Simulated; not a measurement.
# Os(0001) / 4.5 Å / 2 layers Ru(0001) / 4.5 Å / Os(0001) under bias

How does Os(0001) / 4.5 Å / 2 layers Ru(0001) / 4.5 Å / Os(0001) conduct as the bias rises, and where does the voltage fall?

Main program and level: unnamed code; plane-wave DFT, PBE, PAW files; density and current solved under bias between two reservoirs (Landauer), atoms on ideal sites; PAW set soft_1.

### Step 1. Starting point

The cell holds 26 atoms: 24 Os and 2 Ru. Its edges and angles: a = 2.734 Å, b = 2.734 Å, c = 72.614 Å, α = 90.0°, β = 90.0°, γ = 120.0°. It derives from Os and Ru. Regions: left lead, 12 atoms (12 Os); right lead, 12 atoms (12 Os); film, 2 atoms (2 Ru). Vacuum lies along c.

### Step 2. With a voltage probe of 50 meV

The density is solved on a 8×8 mesh with one point along the slab's normal, since vacuum closes the cell; the transmission takes a finer 16×16 mesh, because tunnelling weighs small parts of the zone. The current is taken at 300 K, and the energy step of 0.036 eV resolves that Fermi function; the density is filled with the wider smearing of 0.1 eV, which the coarser mesh needs. The outer part of each lead acts as a reservoir. The middle film gets a voltage probe: a level width of 0.05 eV and a Fermi level of its own, at which no net current enters it.

input.yaml

```yaml
crystal:
  lattice:
    - [2.7341, 0.0, 0.0]
    - [-1.36705, 2.3678000565, 0.0]
    - [0.0, 0.0, 72.6135584784]
  atoms:
    - { symbol: Os, position: [0.3333333333, 0.6666666667, 0.0964007294] }
    - { symbol: Os, position: [0.6666666667, 0.3333333333, 0.1261451744] }
    - { symbol: Os, position: [0.3333333333, 0.6666666667, 0.1558896195] }
    - { symbol: Os, position: [0.6666666667, 0.3333333333, 0.1856340645] }
    - { symbol: Os, position: [0.3333333333, 0.6666666667, 0.2153785096] }
    - { symbol: Os, position: [0.6666666667, 0.3333333333, 0.2451229546] }
    - { symbol: Os, position: [0.3333333333, 0.6666666667, 0.2748673997] }
    - { symbol: Os, position: [0.6666666667, 0.3333333333, 0.3046118447] }
    - { symbol: Os, position: [0.3333333333, 0.6666666667, 0.3343562898] }
    - { symbol: Os, position: [0.6666666667, 0.3333333333, 0.3641007348] }
    - { symbol: Os, position: [0.3333333333, 0.6666666667, 0.3938451799] }
    - { symbol: Os, position: [0.6666666667, 0.3333333333, 0.4235896249] }
    - { symbol: Ru, position: [0.3333333333, 0.6666666667, 0.4855615224] }
    - { symbol: Ru, position: [0.6666666667, 0.3333333333, 0.5144384776] }
    - { symbol: Os, position: [0.6666666667, 0.3333333333, 0.5764103751] }
    - { symbol: Os, position: [0.3333333333, 0.6666666667, 0.6061548201] }
    - { symbol: Os, position: [0.6666666667, 0.3333333333, 0.6358992652] }
    - { symbol: Os, position: [0.3333333333, 0.6666666667, 0.6656437102] }
    - { symbol: Os, position: [0.6666666667, 0.3333333333, 0.6953881553] }
    - { symbol: Os, position: [0.3333333333, 0.6666666667, 0.7251326003] }
    - { symbol: Os, position: [0.6666666667, 0.3333333333, 0.7548770454] }
    - { symbol: Os, position: [0.3333333333, 0.6666666667, 0.7846214904] }
    - { symbol: Os, position: [0.6666666667, 0.3333333333, 0.8143659355] }
    - { symbol: Os, position: [0.3333333333, 0.6666666667, 0.8441103805] }
    - { symbol: Os, position: [0.6666666667, 0.3333333333, 0.8738548256] }
    - { symbol: Os, position: [0.3333333333, 0.6666666667, 0.9035992706] }
kpoints:
  mp_grid: { grid: [8, 8, 1] }
hamiltonian:
  xc: pbe
  pseudopotentials: { kind: paw, paw: { folder: soft_1 } }
scf:
  occupations: { method: fermi_dirac, width: 0.1 }
  max_iter: 80
output:
  current_voltage:
    leads: [[5, 7], [19, 21]]
    bias: [0.5]
    kmesh: [16, 16]
    de: 0.036
    electrode_ends: [11, 14]
    voltage_probe: { sites: [12, 13], broadening: 0.05 }
  write_potential: true
  write_density: true
  volumetric_format: npy
```

Launch:

```console
dft run input.yaml --threads 4 --pin off --max-ram 15360MiB --backend cpu --events-out ev --progress --plain --runs-dir out
```

Numbers of over 12 decimals in the logs are rounded to 6 here.

What it wrote:

```text
Engine: dft, x86_64-unknown-linux-gnu
Pseudopotentials: kind: paw
Pseudopotential: Os, paw, valence charge 16, recommended cutoff 420 eV (normal), soft_1/Os.paw
Pseudopotential: Ru, paw, valence charge 16, recommended cutoff 420 eV (normal), soft_1/Ru.paw
Functional definition: PBE
  parameter kappa = 0.804
  parameter beta = 0.066725
  exchange = pbe_x(kappa = kappa, mu = beta*pi^2/3)
  correlation = pbe_c(beta = beta)
Crystal: 26 atoms, lattice volume = 470.086 Å³
Basis set: ecut = 420 eV, 9237 PW (Γ)
Bands: 250, of which v1, the nominal top of the filled ones, is band 208 counted from 1 (207 counted from 0)
Symmetry: 6 space group operations
Space group: P3m1 (ITA 156), of the structure as read, at distance tolerance 7.8e-5 Å
k-points: 10 of 64 (time reversal used)
Non-local potential: Os, projectors of the file, l = 0: 3, l = 1: 2, l = 2: 2, l = 3: 1
Non-local potential: Ru, projectors of the file, l = 0: 3, l = 1: 2, l = 2: 2, l = 3: 1
PAW form: soft (Blöchl's): semilocal exchange-correlation on the pseudo side does not see the compensation charge
PAW one-centre angular grid: Os, 590 points (default); XC on 64 Gauss nodes
PAW one-centre angular grid: Ru, 590 points (default); XC on 64 Gauss nodes
Initial wavefunctions: pseudopotential atomic-orbital guess
Functional: x = pbe(κ = 0.804, μ = 0.219515), c = pbe(β = 0.066725)
SCF iter   1: F=—  HF=-285020.684045 eV  |F-HF|=—  |Δ(HF+E_count)|=         —  Δρ=7.04e-2  dr2=6.11e2  ethr=3.10e-3  ⟨swp⟩=7.0  Hψ=9687  notcnv=0  defer=14
preconditioner: auto → LDOS  [metal: Δε(μ)=0.052 eV  Ē_g=6.077 eV  σ=0.100 eV  W_gap=0.13  n_scr=102 (ndim 8)  ℏωp=24.7 eV  f_vac=0.182  D(μ)=16.17/eV (n_scr^D=56)  β→1.0]
SCF iter   2: F=—  HF=-285019.652777 eV  |F-HF|=—  |Δ(HF+E_count)|=    1.03e0  Δρ=6.83e-2  dr2=2.84e2  ethr=3.10e-3  ⟨swp⟩=3.7  Hψ=6282  notcnv=0  defer=31
SCF iter   3: F=—  HF=-285013.485650 eV  |F-HF|=—  |Δ(HF+E_count)|=    6.17e0  Δρ=1.38e-2  dr2=1.16e1  ethr=3.10e-3  ⟨swp⟩=3.6  Hψ=6216  notcnv=0  defer=25
SCF iter   4: F=—  HF=-285013.266845 eV  |F-HF|=—  |Δ(HF+E_count)|=   2.19e-1  Δρ=3.30e-3  dr2=1.97e0  ethr=2.78e-3  ⟨swp⟩=2.2  Hψ=3951  notcnv=0  defer=25
SCF iter   5: F=—  HF=-285013.238084 eV  |F-HF|=—  |Δ(HF+E_count)|=   2.88e-2  Δρ=1.39e-3  dr2=3.79e-1  ethr=4.73e-4  ⟨swp⟩=2.0  Hψ=3900  notcnv=0  defer=27
SCF iter   6: F=—  HF=-285013.235999 eV  |F-HF|=—  |Δ(HF+E_count)|=   2.08e-3  Δρ=6.01e-4  dr2=6.13e-2  ethr=9.12e-5  ⟨swp⟩=1.6  Hψ=2983  notcnv=0  defer=27
SCF iter   7: F=—  HF=-285013.236191 eV  |F-HF|=—  |Δ(HF+E_count)|=   1.92e-4  Δρ=2.23e-4  dr2=2.37e-3  ethr=1.47e-5  ⟨swp⟩=2.0  Hψ=3088  notcnv=0  defer=27
SCF iter   8: F=—  HF=-285013.236156 eV  |F-HF|=—  |Δ(HF+E_count)|=   3.50e-5  Δρ=7.84e-5  dr2=8.00e-5  ethr=5.70e-7  ⟨swp⟩=2.4  Hψ=3621  notcnv=0  defer=27
SCF iter   9: F=—  HF=-285013.237562 eV  |F-HF|=—  |Δ(HF+E_count)|=   1.41e-3  Δρ=2.90e-5  dr2=7.00e-5  ethr=1.92e-8  ⟨swp⟩=2.8  Hψ=4377  notcnv=0  defer=27
SCF iter  10: F=—  HF=-285013.237561 eV  |F-HF|=—  |Δ(HF+E_count)|=   4.11e-7  Δρ=1.30e-5  dr2=1.96e-5  ethr=1.68e-8  ⟨swp⟩=1.5  Hψ=2748  notcnv=0  defer=27
SCF iter  11: F=—  HF=-285013.237561 eV  |F-HF|=—  |Δ(HF+E_count)|=   1.14e-8  Δρ=3.49e-6  dr2=5.93e-7  ethr=4.72e-9  ⟨swp⟩=2.0  Hψ=3017  notcnv=0  defer=27
SCF iter  12: F=-285013.237561 eV  HF=-285013.237561 eV  |F-HF|=7.21e-8  |Δ(HF+E_count)|=   3.52e-8  Δρ=1.45e-6  dr2=8.34e-8  ethr=2.40e-11  ⟨swp⟩=8.6  Hψ=7063  notcnv=0
SCF 1 converged in 12 iterations: F = -285013.237561 eV  dr2 = 8.34e-8
  greatest PAW one-centre occupation: 1.000 electrons in one spin orbital (limit 2), on the Os atom at site 3 (counted from 0), in its partial waves of l = 0
bias +0 V, iteration  1: dr2 2.29e-1 eV, mean Fermi level 18.7222 eV
bias +0 V, iteration  2: dr2 9.61e-3 eV, mean Fermi level 18.7240 eV
bias +0 V, iteration  3: dr2 1.02e-3 eV, mean Fermi level 18.7248 eV
bias +0 V, iteration  4: dr2 8.01e-5 eV, mean Fermi level 18.7251 eV
bias +0 V, iteration  5: dr2 5.37e-6 eV, mean Fermi level 18.7252 eV
bias +0 V, iteration  6: dr2 8.15e-7 eV, mean Fermi level 18.7253 eV
bias +0 V, iteration  7: dr2 1.25e-7 eV, mean Fermi level 18.7253 eV
bias +0 V, iteration  8: dr2 1.11e-8 eV, mean Fermi level 18.7253 eV
transmission: 165 of 1650 steps passed
transmission: 330 of 1650 steps passed
[...]
transmission: 1650 of 1650 steps passed
bias +0.5 V, iteration  1: dr2 3.31e2 eV, mean Fermi level 18.7395 eV
bias +0.5 V, iteration  2: dr2 6.77e1 eV, mean Fermi level 18.7302 eV
bias +0.5 V, iteration  3: dr2 1.44e-1 eV, mean Fermi level 18.7269 eV
bias +0.5 V, iteration  4: dr2 1.54e-2 eV, mean Fermi level 18.7259 eV
bias +0.5 V, iteration  5: dr2 3.24e-4 eV, mean Fermi level 18.7259 eV
bias +0.5 V, iteration  6: dr2 3.35e-4 eV, mean Fermi level 18.7254 eV
bias +0.5 V, iteration  7: dr2 1.27e-5 eV, mean Fermi level 18.7256 eV
bias +0.5 V, iteration  8: dr2 1.48e-6 eV, mean Fermi level 18.7256 eV
bias +0.5 V, iteration  9: dr2 1.32e-7 eV, mean Fermi level 18.7255 eV
bias +0.5 V, iteration 10: dr2 1.08e-8 eV, mean Fermi level 18.7255 eV
transmission: 165 of 1650 steps passed
transmission: 330 of 1650 steps passed
[...]
transmission: 1650 of 1650 steps passed
WARN: The output density's exchange-correlation potential varies sharply where the density is thin. Do not read a vacuum level from v_tot or v_xc, or from such a field of the output density. On a cell that repeats whose density bears no net charge and no dipole along the vacuum's axis use v_es (v_loc + v_h of the components); under efield.dipole_correction with no amplitude use v_es + v_field, which holds any externa [...]
SCF converged after 12 iterations
Free energy (F): -285013.237561 eV
Harris-Foulkes:  -285013.237561 eV  (|F-HF|=7.21e-8)
Internal energy: -285012.608271 eV  (E = F + TS)
E sigma→0 (E₀):  -285012.922916 eV
Entropy (-TS):   -0.629290 eV (-24.203 meV/atom)
Fermi energy:    18.716001 eV
--- Per-component energies (eV) ---
  E_band       = -4560.138118
  E_kinetic    = 12710.738120
  E_local      = -602599.313350  (includes V_loc(G=0)·N_el)
  E_nonlocal   = 5537.576006
  E_hartree    = 296341.945427
  E_xc         = -5944.163166
  E_vxc        = -6327.751389  (∫ρ·V_xc dr)
  E_paw        = -224135.004270  (= ΣΔE_a)
  E_vpaw       = -6565.314826  (= ΣTr[D̂ρ^β])
  E_aug_tail   = 0.011830  (compensation charges beyond the density's cutoff)
  E_ewald      = 233075.601131
  E_smearing   = -0.629290  (= −TS)
  E_closure    = -0.000000  (closes the sum)
  Σ components = -285013.237561   (vs F -285013.237561, Δ=0.00e0)
--- Band table (eV; the first three rows and the last of 10) ---
  k-point 0: bands = [... 204 lower, 17.3357, 17.3359, 17.3359, 17.6296, 17.6533, 17.6533, 17.6536, 17.6536, ... 38 higher]
  k-point 1: bands = [... 204 lower, 17.0569, 17.0835, 17.1987, 17.1993, 17.2591, 17.3532, 17.3549, 17.5038, ... 38 higher]
  k-point 2: bands = [... 204 lower, 17.9266, 17.9268, 17.9913, 17.9973, 18.0260, 18.0617, 18.1826, 18.2776, ... 38 higher]
  k-point 9: bands = [... 204 lower, 19.4611, 19.5141, 19.6745, 19.6907, 19.7015, 19.7117, 20.0773, 20.0774, ... 38 higher]
--- Current–voltage curve ---
  leads      : [5, 7] from 7.00 to 30.76 and [19, 21] from 41.86 to 65.61 Å, reservoirs outside 22.12 and 50.49
  electrodes : end at 30.76 and 41.86 Å
  density    : 276 bands, filled at a thermal energy of 1.000e-1 eV; current at 300 K
  bias (V)   current (A)   every other point   every other energy   edges, levels   drop (V)   electrons moved   misfit (meV)   iterations
        +0      0.0000e0            0.0000e0             0.0000e0        0.0000e0     +0.000            0.00e0           68.8   8
      +0.5     2.7785e-6           3.5092e-6            2.7772e-6       7.3296e-9     +0.427           2.50e-3           77.7   10
  At 0 V the conductance is 6.6668e-6 S, 1.0298e14 S/m².
```

Run time: 4.3 min. Hardware: 4 threads of Intel Xeon Platinum 8488C (Sapphire Rapids), shared host; peak memory 3.3 GiB; 14 min of CPU time.

This step gave:

```
free energy                               : -285013.2376 eV
energy at zero smearing                   : -285012.9229 eV
Fermi energy                              : 18.72 eV
conductance at 0 V                        : 1.03e14 S/m²
conductance at 0 V per cell               : 0.08604 G₀
current at 0.5 V                          : 2.78e-6 A
voltage drop at 0.5 V                     : 0.4274 V
cell area                                 : 6.474 Å²
I/V at the lowest positive bias, per cell : 0.07172 G₀
```

Cell area 6.474 Å². Table of current through one cell, I by bias:

```csv
bias (V),"current through one cell, I (μA)"
0.000,0
0.500,2.78
```

Curves for up to five of the biases; the window between the two Fermi levels is ±V/2. Table of transmission per spin, zone mean by energy, zero at the mean Fermi level; read off at these points:

```csv
energy (eV),0 V,0.5 V
-0.540,-,0.0955
-0.504,-,0.0960
-0.432,-,0.107
-0.396,-,0.0986
-0.324,-,0.0715
-0.288,0.0463,0.0357
-0.216,0.0563,0.0361
-0.180,0.0701,0.0337
-0.144,0.103,0.0355
-0.072,0.0665,0.0450
-0.036,0.0615,0.0519
0.000,0.0559,0.0493
0.036,0.0497,0.0487
0.072,0.0455,0.0460
0.144,0.0421,0.0431
0.180,0.0428,0.0445
0.216,0.0463,0.0460
0.288,0.0729,0.0461
0.324,-,0.0468
0.396,-,0.0510
0.432,-,0.0557
0.504,-,0.0657
0.540,-,0.0697
```

The open channels of the leads at 0 V, zone mean by energy, zero at the Fermi level:

```csv
energy (eV),channels left,channels right
-0.288,1.31,1.31
-0.252,1.34,1.34
-0.216,1.34,1.34
-0.180,1.24,1.24
-0.144,1.24,1.24
-0.108,1.24,1.24
-0.072,1.20,1.20
-0.036,1.20,1.20
0.000,1.20,1.20
0.036,1.19,1.19
0.072,1.21,1.21
0.108,1.21,1.21
0.144,1.17,1.17
0.180,1.17,1.17
0.216,1.12,1.12
0.252,1.12,1.12
0.288,1.14,1.14
```

Hartree potential energy less that at 0 V, planar mean, 0.5 V against z:

```csv
z (Å),"Hartree potential energy less that at 0 V, planar mean, 0.5 V (eV)"
0.0,-5.5e-4
2.5,0.120
5.0,0.233
7.5,0.251
10.0,0.250
12.5,0.247
15.0,0.242
17.5,0.234
20.0,0.224
22.5,0.208
25.0,0.195
27.5,0.188
30.0,0.197
32.5,0.118
35.0,0.00326
37.5,0.00343
40.0,-0.0833
42.5,-0.187
45.0,-0.183
47.5,-0.207
50.0,-0.221
52.5,-0.229
55.0,-0.236
57.5,-0.241
60.0,-0.247
62.5,-0.251
65.0,-0.251
67.5,-0.235
70.0,-0.126
```

The biased cycles converged, and the potential of a lead differs from one period to the next by at most 78 meV, more than the few hundredths of an eV wanted.

By hand: at 0.5 V the transmission averages 0.0433 per spin between −V/2 and V/2, so I ≈ G0 T V = 7.748×10⁻⁵ S × 0.0433 × 0.5 V = 1.7e-6 A, against 2.8e-6 A from the program's sum. The listed transmission is the coherent part alone; the rest of the current passes by way of the voltage probe.

(Continued in part 2 of 2.)

[Logs are printed without paths, hosts, clocks, repeated set-up lines and the standing remarks that a program may print on its own settings, such as how far it seeks lower states.]

[Hosts, paths, dates, database ids (printed as entryN), source tags and the programs' standing remarks are cut or masked in the printed files.]
